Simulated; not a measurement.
# linear Pd chain: period, moment and channels by functional

How many channels does the linear Pd chain carry, and how sure is the answer?

Calculated with an electronic-structure code; DFT PBE, plane waves, PAW; relaxation of a chain's period, in the first sound run; inputs show where later runs differ.

## Step 1: The starting structure

The cell holds 1 atom: 1 Pd. Its edges and angles: a = 7.500 Å, b = 7.500 Å, c = 2.585 Å, α = 90.0°, β = 90.0°, γ = 90.0°. Vacuum lies along a and b. The structure's axis is c.

As a file:

```cif
data_structure
_symmetry_space_group_name_H-M 'P 1'
_symmetry_Int_Tables_number 1
_cell_length_a 7.5000
_cell_length_b 7.5000
_cell_length_c 2.5854
_cell_angle_alpha 90.000
_cell_angle_beta 90.000
_cell_angle_gamma 90.000
_cell_volume 145.43
loop_
_atom_site_label
_atom_site_type_symbol
_atom_site_fract_x
_atom_site_fract_y
_atom_site_fract_z
_atom_site_occupancy
Pd1 Pd 0.50000 0.50000 0.00000 1
```

## Step 2: The relaxed wire, level PBE, cutoff 420 eV

Band widths follow the bond lengths, so the chain is relaxed first. The atoms and the third cell vector are free; the box across stays fixed as vacuum. Moments are seeded so that a magnetic state can form if it lies lower. A Fermi-Dirac smearing is set since the result may be a metal. The pressure printed is a third of the stress's trace over the whole box, vacuum included; only the stress along the axis is relaxed.

Input file input.yaml:

```yaml
crystal:
  lattice:
    - [7.5, 0.0, 0.0]
    - [0.0, 7.5, 0.0]
    - [0.0, 0.0, 2.5854]
  atoms:
    - { symbol: Pd, position: [0.5, 0.5, 0.0], spin: 0.6 }
magnetization:
  spin_polarized: true
kpoints:
  mp_grid: { grid: [1, 1, 31] }
scf:
  occupations: { method: fermi_dirac, width: 0.05 }
hamiltonian:
  xc: pbe
relax:
  cell: { fix: [a, b, alpha, beta, gamma] }
  max_steps: 60
```

Started as:

```sh
$ dft run input.yaml --threads 4 --pin off --max-ram 8192MiB --backend cpu --events-out ev --progress --plain --runs-dir out
```

Numbers of over 12 decimals in the logs are rounded to 6 here.

Output:

```text
Engine: dft, aarch64-unknown-linux-gnu
Pseudopotentials: kind: paw
Pseudopotential: Pd, paw, valence charge 18, recommended cutoff 420 eV (normal), Pd.paw
Functional definition: PBE
  parameter kappa = 0.804
  parameter beta = 0.066725
  exchange = pbe_x(kappa = kappa, mu = beta*pi^2/3)
  correlation = pbe_c(beta = beta)
Crystal: 1 atoms, lattice volume = 145.429 Å³
Basis set: ecut = 420 eV, 2857 PW (Γ), exchange–correlation on 108×108×36 points (8 copies of the dense FFT grid, shifted against one another)
Bands: 14, of which v1, the nominal top of the filled ones, is band 9 counted from 1 (8 counted from 0)
Symmetry: 16 space group operations
Space group: P4/mmm (ITA 123), of the structure as read, at distance tolerance 5.3e-5 Å
Magnetic group: BNS 123.339 (UNI 999), of the structure as read, at distance tolerance 5.3e-5 Å
k-points: 16 of 31
Non-local potential: Pd, projectors of the file, l = 0: 2, l = 1: 2, l = 2: 2, l = 3: 1
PAW form: soft (Blöchl's): semilocal exchange-correlation on the pseudo side does not see the compensation charge
PAW one-centre angular grid: Pd, 590 points (default); XC on 64 Gauss nodes
Initial density: superposition of atomic densities (neutral atoms: chi_scale 0, normalization atom)
Starting moments: Σ|m| = 0.6 μB on 1 of 1 site
Initial wavefunctions: pseudopotential atomic-orbital guess
Functional: x = pbe(κ = 0.804, μ = 0.219515), c = pbe(β = 0.066725)
SCF iter   1: F=—  HF=-6971.238205 eV  |F-HF|=—  |Δ(HF+E_count)|=         —  Δρ=3.14e-2 (↑3.14e-2 ↓2.40e-2)  dr2=5.43e0  dr2_m=6.77e-2  M=0.385 μB ∫|m|=0.390 μB  β_m=0.30  ethr=3.10e-3  ⟨swp⟩=4.7  Hψ=2227  notcnv=0
preconditioner: auto → LDOS  [metal: Δε(μ)=0.059 eV  Ē_g=5.386 eV  σ=0.050 eV  W_gap=0.27  n_scr=20 (ndim 8)  ℏωp=9.7 eV  f_vac=0.746  D(μ)=2.64/eV (n_scr^D=12)]
spin=Collinear: LDOS preconditioning applied to the charge; magnetization (m = ρ↑ − ρ↓) channel mixes plain (no charge-response kernel on spin).
SCF iter   2: F=—  HF=-6970.623255 eV  |F-HF|=—  |Δ(HF+E_count)|=   6.15e-1  Δρ=1.70e-2 (↑1.70e-2 ↓1.61e-2)  dr2=1.97e0  dr2_m=2.61e-2  M=0.437 μB ∫|m|=0.441 μB  β_m=0.30  ethr=3.10e-3  ⟨swp⟩=2.3  Hψ=1023  notcnv=0  defer=8
SCF iter   3: F=—  HF=-6970.295690 eV  |F-HF|=—  |Δ(HF+E_count)|=   3.28e-1  Δρ=7.78e-3 (↑4.25e-3 ↓7.78e-3)  dr2=1.16e-1  dr2_m=1.62e-2  M=0.558 μB ∫|m|=0.558 μB  β_m=1.00  ethr=3.10e-3  ⟨swp⟩=2.2  Hψ=753  notcnv=0  defer=8
SCF iter   4: F=—  HF=-6970.314215 eV  |F-HF|=—  |Δ(HF+E_count)|=   1.85e-2  Δρ=3.92e-3 (↑1.74e-3 ↓3.92e-3)  dr2=4.83e-2  dr2_m=3.72e-3  M=0.641 μB ∫|m|=0.641 μB  β_m=1.00  ethr=6.42e-4  ⟨swp⟩=2.5  Hψ=965  notcnv=0  defer=8
SCF iter   5: F=—  HF=-6970.309803 eV  |F-HF|=—  |Δ(HF+E_count)|=   4.41e-3  Δρ=1.44e-3 (↑1.44e-3 ↓1.15e-3)  dr2=3.10e-3  dr2_m=4.27e-4  M=0.674 μB ∫|m|=0.675 μB  β_m=1.00  ethr=2.68e-4  ⟨swp⟩=2.5  Hψ=804  notcnv=0  defer=12
SCF iter   6: F=—  HF=-6970.315911 eV  |F-HF|=—  |Δ(HF+E_count)|=   6.11e-3  Δρ=3.87e-4 (↑3.87e-4 ↓3.19e-4)  dr2=1.60e-4  dr2_m=1.27e-4  M=0.691 μB ∫|m|=0.692 μB  β_m=0.30  ethr=1.72e-5  ⟨swp⟩=2.6  Hψ=782  notcnv=0  defer=12
Mixer restart at iter 6: flushing history
spin-set hold released at iteration 6 (site moments contracting): the magnetisation degrees of freedom join the quasi-Newton model from the next iteration; the mixer history was flushed
SCF iter   7: F=—  HF=-6970.317360 eV  |F-HF|=—  |Δ(HF+E_count)|=   1.45e-3  Δρ=3.47e-4 (↑3.47e-4 ↓3.21e-4)  dr2=5.80e-5  dr2_m=1.31e-4  M=0.695 μB ∫|m|=0.696 μB  β_m=0.65  ethr=8.90e-7  ⟨swp⟩=2.2  Hψ=623  notcnv=0  defer=12
SCF iter   8: F=—  HF=-6970.318908 eV  |F-HF|=—  |Δ(HF+E_count)|=   1.55e-3  Δρ=1.44e-4 (↑1.44e-4 ↓1.37e-4)  dr2=3.16e-6  dr2_m=2.47e-5  M=0.707 μB ∫|m|=0.708 μB  β_m=0.78  ethr=3.22e-7  ⟨swp⟩=2.0  Hψ=877  notcnv=0  defer=12
SCF iter   9: F=—  HF=-6970.318814 eV  |F-HF|=—  |Δ(HF+E_count)|=   9.39e-5  Δρ=9.66e-5 (↑3.21e-5 ↓9.66e-5)  dr2=1.49e-5  dr2_m=3.91e-6  M=0.709 μB ∫|m|=0.710 μB  β_m=0.76  ethr=1.76e-8  ⟨swp⟩=2.0  Hψ=856  notcnv=0  defer=12
SCF iter  10: F=—  HF=-6970.318812 eV  |F-HF|=—  |Δ(HF+E_count)|=   1.42e-6  Δρ=1.24e-5 (↑6.28e-6 ↓1.24e-5)  dr2=2.00e-7  dr2_m=9.16e-8  M=0.709 μB ∫|m|=0.710 μB  β_m=0.88  ethr=1.76e-8  ⟨swp⟩=2.0  Hψ=692  notcnv=0  defer=12
SCF iter  11: F=—  HF=-6970.318813 eV  |F-HF|=—  |Δ(HF+E_count)|=   3.24e-7  Δρ=5.33e-6 (↑3.36e-6 ↓5.33e-6)  dr2=3.14e-8  dr2_m=1.69e-8  M=0.709 μB ∫|m|=0.710 μB  β_m=0.94  ethr=5.56e-10  ⟨swp⟩=4.0  Hψ=1304  notcnv=0
SCF iter  12: F=-6970.318813 eV  HF=-6970.318813 eV  |F-HF|=1.25e-9  |Δ(HF+E_count)|=   4.60e-8  Δρ=1.05e-6 (↑5.23e-7 ↓1.05e-6)  dr2=2.06e-9  dr2_m=4.41e-10  M=0.709 μB ∫|m|=0.710 μB  ethr=1.74e-10  ⟨swp⟩=3.7  Hψ=1181  notcnv=0
SCF 1 converged in 12 iterations: F = -6970.318813 eV  dr2 = 2.06e-9
  greatest PAW one-centre occupation: 1.000 electrons in one spin orbital (limit 2), on the Pd atom at site 0 (counted from 0), in its partial waves of l = 0
relax step   1: F+E_penalty+E_count = -6970.31881275 eV  Δ(F+E_penalty+E_count) = +0.000e0 eV  max|allowed force component| = 0.000e0 eV/Å  Δτ_max = 0.0000 Å  P = -0.748 GPa  Ω = 145.429 Å³  fix = [a, b, alpha, beta, gamma]  reactions: a -0.120, b -0.120 GPa  (12 SCF iters, dr2 threshold 1.00e-7 eV, accepted)
Crystal: 1 atoms, lattice volume = 140.523 Å³
Basis set: ecut = 420 eV, 2753 PW (Γ), exchange–correlation on 108×108×36 points (8 copies of the dense FFT grid, shifted against one another)
Initial density: handed on by an earlier stage of this run
Starting moments: Σ|m| = 0.6 μB on 1 of 1 site; this step starts from the density that it was given
Initial wavefunctions: those handed on with the density
iter 1 solved again at ethr=1.40e-4 eV; its pass at ethr=3.10e-3 eV (dr2=2.52e-2 eV) is discarded
SCF iter   1: F=—  HF=-6970.370180 eV  |F-HF|=—  |Δ(HF+E_count)|=         —  Δρ=2.03e-3 (↑1.64e-3 ↓2.03e-3)  dr2=2.48e-2  dr2_m=1.09e-4  M=0.703 μB ∫|m|=0.703 μB  β_m=0.30  ethr=1.40e-4  ⟨swp⟩=1.0  Hψ=2798  notcnv=0
preconditioner: auto → LDOS  [metal: Δε(μ)=0.019 eV  Ē_g=6.900 eV  σ=0.050 eV  W_gap=0.09  n_scr=20 (ndim 8)  ℏωp=9.9 eV  f_vac=0.724  D(μ)=2.15/eV (n_scr^D=8)]
spin=Collinear: LDOS preconditioning applied to the charge; magnetization (m = ρ↑ − ρ↓) channel mixes plain (no charge-response kernel on spin).
SCF iter   2: F=—  HF=-6970.367259 eV  |F-HF|=—  |Δ(HF+E_count)|=   2.92e-3  Δρ=1.20e-3 (↑8.66e-4 ↓1.20e-3)  dr2=8.44e-3  dr2_m=6.08e-5  M=0.702 μB ∫|m|=0.702 μB  β_m=0.48  ethr=1.38e-4  ⟨swp⟩=2.0  Hψ=576  notcnv=0
[...]
SCF iter   5: F=—  HF=-6970.377584 eV  |F-HF|=—  |Δ(HF+E_count)|=   7.25e-4  Δρ=9.29e-4 (↑9.29e-4 ↓7.97e-4)  dr2=3.47e-5  dr2_m=9.24e-4  M=0.445 μB ∫|m|=0.445 μB  β_m=0.19  ethr=5.55e-7  ⟨swp⟩=2.2  Hψ=818  notcnv=0
SCF iter   6: F=—  HF=-6970.378361 eV  |F-HF|=—  |Δ(HF+E_count)|=   7.77e-4  Δρ=7.08e-4 (↑7.08e-4 ↓6.90e-4)  dr2=1.70e-6  dr2_m=6.07e-4  M=0.393 μB ∫|m|=0.393 μB  β_m=0.22  ethr=1.93e-7  ⟨swp⟩=2.0  Hψ=896  notcnv=0
SCF iter   7: F=—  HF=-6970.378793 eV  |F-HF|=—  |Δ(HF+E_count)|=   4.33e-4  Δρ=4.81e-4 (↑4.81e-4 ↓4.17e-4)  dr2=7.23e-5  dr2_m=2.02e-4  M=0.341 μB ∫|m|=0.342 μB  β_m=0.66  ethr=9.43e-9  ⟨swp⟩=3.5  Hψ=1219  notcnv=0
SCF iter   8: F=—  HF=-6970.379080 eV  |F-HF|=—  |Δ(HF+E_count)|=   2.86e-4  Δρ=3.67e-4 (↑3.67e-4 ↓2.68e-4)  dr2=8.64e-5  dr2_m=2.24e-5  M=0.169 μB ∫|m|=0.170 μB  β_m=0.83  ethr=9.43e-9  ⟨swp⟩=3.8  Hψ=1266  notcnv=0
SCF iter   9: F=—  HF=-6970.379175 eV  |F-HF|=—  |Δ(HF+E_count)|=   9.52e-5  Δρ=1.63e-4 (↑9.24e-5 ↓1.63e-4)  dr2=9.23e-6  dr2_m=1.96e-5  M=0.205 μB ∫|m|=0.206 μB  β_m=0.81  ethr=9.43e-9  ⟨swp⟩=3.0  Hψ=1069  notcnv=0
SCF iter  10: F=—  HF=-6970.379252 eV  |F-HF|=—  |Δ(HF+E_count)|=   7.70e-5  Δρ=1.18e-4 (↑5.72e-5 ↓1.18e-4)  dr2=5.89e-6  dr2_m=8.59e-6  M=0.241 μB ∫|m|=0.242 μB  β_m=0.91  ethr=9.43e-9  ⟨swp⟩=3.2  Hψ=976  notcnv=0
SCF iter  11: F=—  HF=-6970.379276 eV  |F-HF|=—  |Δ(HF+E_count)|=   2.41e-5  Δρ=3.12e-5 (↑4.39e-6 ↓3.12e-5)  dr2=8.23e-7  dr2_m=3.22e-7  M=0.267 μB ∫|m|=0.267 μB  β_m=0.95  ethr=9.43e-9  ⟨swp⟩=2.9  Hψ=838  notcnv=0
SCF iter  12: F=—  HF=-6970.379275 eV  |F-HF|=—  |Δ(HF+E_count)|=   7.47e-7  Δρ=2.23e-5 (↑1.91e-5 ↓2.23e-5)  dr2=2.58e-8  dr2_m=5.23e-7  M=0.275 μB ∫|m|=0.276 μB  β_m=0.98  ethr=5.56e-10  ⟨swp⟩=3.0  Hψ=1751  notcnv=0
iter 13 did not close the SCF: its close was put off for a magnetic moment that had not settled (scf_convergence_deferred on its scf_iter line)
SCF iter  13: F=-6970.379276 eV  HF=-6970.379276 eV  |F-HF|=6.15e-9  |Δ(HF+E_count)|=   1.13e-6  Δρ=3.68e-6 (↑3.68e-6 ↓3.62e-6)  dr2=6.47e-10  dr2_m=1.63e-8  M=0.271 μB ∫|m|=0.271 μB  β_m=0.99  ethr=1.43e-10  ⟨swp⟩=4.6  Hψ=1422  notcnv=0
SCF iter  14: F=-6970.379276 eV  HF=-6970.379276 eV  |F-HF|=4.82e-11  |Δ(HF+E_count)|=   3.69e-8  Δρ=3.25e-7 (↑3.16e-7 ↓3.25e-7)  dr2=1.55e-11  dr2_m=1.18e-10  M=0.270 μB ∫|m|=0.270 μB  ethr=3.60e-12  ⟨swp⟩=1.0  Hψ=1572  notcnv=0
SCF 3 converged in 14 iterations: F = -6970.379276 eV  dr2 = 1.55e-11
relax step   3: F+E_penalty+E_count = -6970.37927649 eV  Δ(F+E_penalty+E_count) = -1.341e-2 eV  max|allowed force component| = 0.000e0 eV/Å  Δτ_max = 0.0000 Å  P = -0.080 GPa  Ω = 136.010 Å³  energy of the carried Pulay correction = +7.956e-4 eV  fix = [a, b, alpha, beta, gamma]  reactions: a -0.134, b -0.134 GPa  (14 SCF iters, dr2 threshold 1.00e-7 eV, accepted)
Initial wavefunctions: pseudopotential atomic-orbital guess (no wavefunctions were taken with the density)
iter 1 solved again at ethr=1.46e-7 eV; its pass at ethr=3.10e-3 eV (dr2=2.64e-5 eV) is discarded
SCF iter   1: F=—  HF=-6970.378172 eV  |F-HF|=—  |Δ(HF+E_count)|=         —  Δρ=7.22e-5 (↑7.22e-5 ↓6.56e-5)  dr2=4.30e-6  dr2_m=2.18e-8  M=0.270 μB ∫|m|=0.270 μB  β_m=0.30  ethr=1.46e-7  ⟨swp⟩=3.2  Hψ=3702  notcnv=0
preconditioner: auto → LDOS  [metal: Δε(μ)=0.119 eV  Ē_g=7.272 eV  σ=0.050 eV  W_gap=0.46  n_scr=20 (ndim 8)  ℏωp=10.1 eV  f_vac=0.721  D(μ)=2.68/eV (n_scr^D=20)]
spin=Collinear: LDOS preconditioning applied to the charge; magnetization (m = ρ↑ − ρ↓) channel mixes plain (no charge-response kernel on spin).
SCF iter   2: F=—  HF=-6970.378176 eV  |F-HF|=—  |Δ(HF+E_count)|=   3.20e-6  Δρ=4.89e-5 (↑4.89e-5 ↓4.33e-5)  dr2=1.92e-6  dr2_m=1.95e-8  M=0.270 μB ∫|m|=0.270 μB  β_m=0.54  ethr=2.39e-8  ⟨swp⟩=2.1  Hψ=681  notcnv=0
SCF iter   3: F=—  HF=-6970.378177 eV  |F-HF|=—  |Δ(HF+E_count)|=   1.85e-6  Δρ=9.17e-6 (↑9.17e-6 ↓8.05e-6)  dr2=7.21e-8  dr2_m=1.85e-9  M=0.270 μB ∫|m|=0.270 μB  β_m=0.60  ethr=1.06e-8  ⟨swp⟩=2.7  Hψ=749  notcnv=0
SCF iter   4: F=—  HF=-6970.378178 eV  |F-HF|=—  |Δ(HF+E_count)|=   1.69e-7  Δρ=1.57e-6 (↑1.57e-6 ↓1.50e-6)  dr2=7.08e-9  dr2_m=3.11e-10  M=0.270 μB ∫|m|=0.270 μB  β_m=0.78  ethr=4.01e-10  ⟨swp⟩=2.7  Hψ=764  notcnv=0
SCF iter   5: F=—  HF=-6970.378178 eV  |F-HF|=—  |Δ(HF+E_count)|=   2.75e-8  Δρ=3.85e-7 (↑3.85e-7 ↓2.00e-7)  dr2=4.17e-10  dr2_m=5.35e-11  M=0.270 μB ∫|m|=0.270 μB  β_m=0.85  ethr=3.94e-11  ⟨swp⟩=2.1  Hψ=628  notcnv=0
SCF iter   6: F=—  HF=-6970.378178 eV  |F-HF|=—  |Δ(HF+E_count)|=   5.64e-8  Δρ=1.57e-7 (↑1.57e-7 ↓9.79e-8)  dr2=2.57e-11  dr2_m=1.33e-11  M=0.270 μB ∫|m|=0.270 μB  β_m=0.92  ethr=2.31e-12  ⟨swp⟩=2.0  Hψ=597  notcnv=0
SCF iter   7: F=-6970.378178 eV  HF=-6970.378178 eV  |F-HF|=3.64e-12  |Δ(HF+E_count)|=  2.36e-11  Δρ=6.88e-8 (↑6.88e-8 ↓6.82e-8)  dr2=1.52e-12  dr2_m=4.53e-12  M=0.270 μB ∫|m|=0.270 μB  ethr=1.00e-12  ⟨swp⟩=5.0  Hψ=1627  notcnv=0
SCF 4 converged in 7 iterations: F = -6970.378178 eV  dr2 = 1.52e-12
relax step   4: F+E_penalty+E_count = -6970.37817762 eV  Δ(F+E_penalty+E_count) = +1.099e-3 eV  max|allowed force component| = 0.000e0 eV/Å  Δτ_max = 0.0000 Å  P = -0.076 GPa  Ω = 136.010 Å³  fix = [a, b, alpha, beta, gamma]  reactions: a -0.131, b -0.131 GPa  stress off target by 3.42e-2 GPa on what of the cell is left free  SCF on the basis re-selected at this cell (its energy is not comparable with the rows above)  (7 SCF iters)
basis re-selected at this cell: Δ(F+E_penalty+E_count) = +1.099e-3 eV, ΔP = +0.004 GPa vs the last step (what re-selecting the basis moved, of the pressure what is left beyond the Pulay correction that the steps carried, after the strain that the cell walked since its last selection, with what the two solves' SCF thresholds leave and, on support functions, any second-order correction that the steps lacked; it is no measure of the basis error at this ecutwfc). This SCF's stress stands 3.42e-2 GPa from its target on what of the cell is left free (relax.cell.stress_tol is 5.00e-2 GPa) and its largest allowed force component is 0.00e0 eV/Å (relax.f_tol is 1.00e-2 eV/Å): [rest of the remark cut]
SCF converged after 7 iterations
Magnetization: 0.2697 μB (9.1349 up, 8.8651 down)
Absolute magnetization: 0.2703 μB (∫|ρ↑−ρ↓|, with the PAW one-centre terms)
Spin contamination: 0.0012 ħ² per cell (⟨S²⟩ above its minimum at these occupations)
Per-site moments (μB) at R_I (Å): [(0.237015, 0.997404)]
Free energy (F): -6970.378178 eV
Harris-Foulkes:  -6970.378178 eV  (|F-HF|=3.64e-12)
Internal energy: -6970.356103 eV  (E = F + TS)
E sigma→0 (E₀):  -6970.367140 eV
Entropy (-TS):   -0.022075 eV (-22.075 meV/atom)
Fermi energy:    -2.642310 eV
--- Per-component energies (eV) ---
  E_band       = -523.753813
  E_kinetic    = 514.745258
  E_local      = -5718.898403  (includes V_loc(G=0)·N_el)
  E_nonlocal   = 219.584720
  E_hartree    = 2500.481237
  E_xc         = -165.853786
  E_vxc        = -207.531551  (∫ρ·V_xc dr)
  E_paw        = -3752.208108  (= ΣΔE_a)
  E_vpaw       = -332.616467  (= ΣTr[D̂ρ^β])
  E_aug_tail   = 0.000212  (compensation charges beyond the density's cutoff)
  E_ewald      = -568.207233
  E_smearing   = -0.022075  (= −TS)
  E_closure    = -0.000000  (closes the sum)
  Σ components = -6970.378178   (vs F -6970.378178, Δ=0.00e0)
--- Forces (eV/Å), atoms counted from 1 ---
  atom   1  Pd     0.00000000     0.00000000     0.00000000
  max |Σ_I F_I| component: 1.77e-28 eV/Å
--- Stress (GPa, compression-positive) ---
       -0.130862       0.000000       0.000000
        0.000000      -0.130862       0.000000
        0.000000       0.000000       0.034159
  P = ⅓ Tr σ = -0.0759 GPa (-0.759 kbar)
--- Relaxed structure (3 steps of the walk, 3 accepted, 1 SCFs on fresh bases) ---
  F+E_penalty+E_count = -6970.37817762 eV   max|allowed force component| = 0.000e0 eV/Å   (the final SCF, on the basis selected at the relaxed cell)
  cell:  # Å, volume = 136.0096 Å³
    - [7.5, 0.0, 0.0]
    - [0.0, 7.5, 0.0]
    - [0.0, 0.0, 2.417948]
  atoms:
    - { symbol: Pd, position: [0.5, 0.5, 0.0] }
```

Elapsed: 6.3 s, on 4 threads of Arm Neoverse V1, shared host; peak memory 0.34 GiB.

Relaxation path:

```
step  energy less that of the first step (eV)  largest force component (eV/Å)  pressure (GPa)  volume (Å³)
   1                                   0.0000                          0.0000           -0.75       145.43
   2                                  -0.0471                          0.0000           -0.41       140.52
   3                                  -0.0605                          0.0000           -0.08       136.01
  4*                                  -0.0594                          0.0000           -0.08       136.01
```

Relaxation steps marked * repeat the geometry before them on a plane-wave basis chosen anew for their cell, so energy and pressure can jump there.

```csv
cell as run,before,after,change
c (Å),2.585,2.418,-6.5 %
```

The relaxed structure:

```cif
data_structure
_symmetry_space_group_name_H-M 'P 1'
_symmetry_Int_Tables_number 1
_cell_length_a 7.5000
_cell_length_b 7.5000
_cell_length_c 2.4179
_cell_angle_alpha 90.000
_cell_angle_beta 90.000
_cell_angle_gamma 90.000
_cell_volume 136.01
loop_
_atom_site_label
_atom_site_type_symbol
_atom_site_fract_x
_atom_site_fract_y
_atom_site_fract_z
_atom_site_occupancy
Pd1 Pd 0.50000 0.50000 0.00000 1
```

This step gave:

| Item | Value |
| --- | --- |
| energy at zero smearing | -6970.3671 eV |
| total moment | 0.2697 μB |
| absolute moment | 0.2703 μB |
| cell length along the wire | 2.418 Å |

Site moment by atom:

```
atom  site moment (μB)
 Pd1             0.237
```

The cell's length comes to 2.418 Å with an absolute moment of 0.27 μB a cell.

(Part 1 of 4 ends here.)

[Logs are printed without paths, hosts, clocks, repeated set-up lines and the standing remarks that a program may print on its own settings, such as how far it seeks lower states.]

[Hosts, paths, dates, database ids (printed as entryN), source tags and the programs' standing remarks are cut or masked in the printed files.]
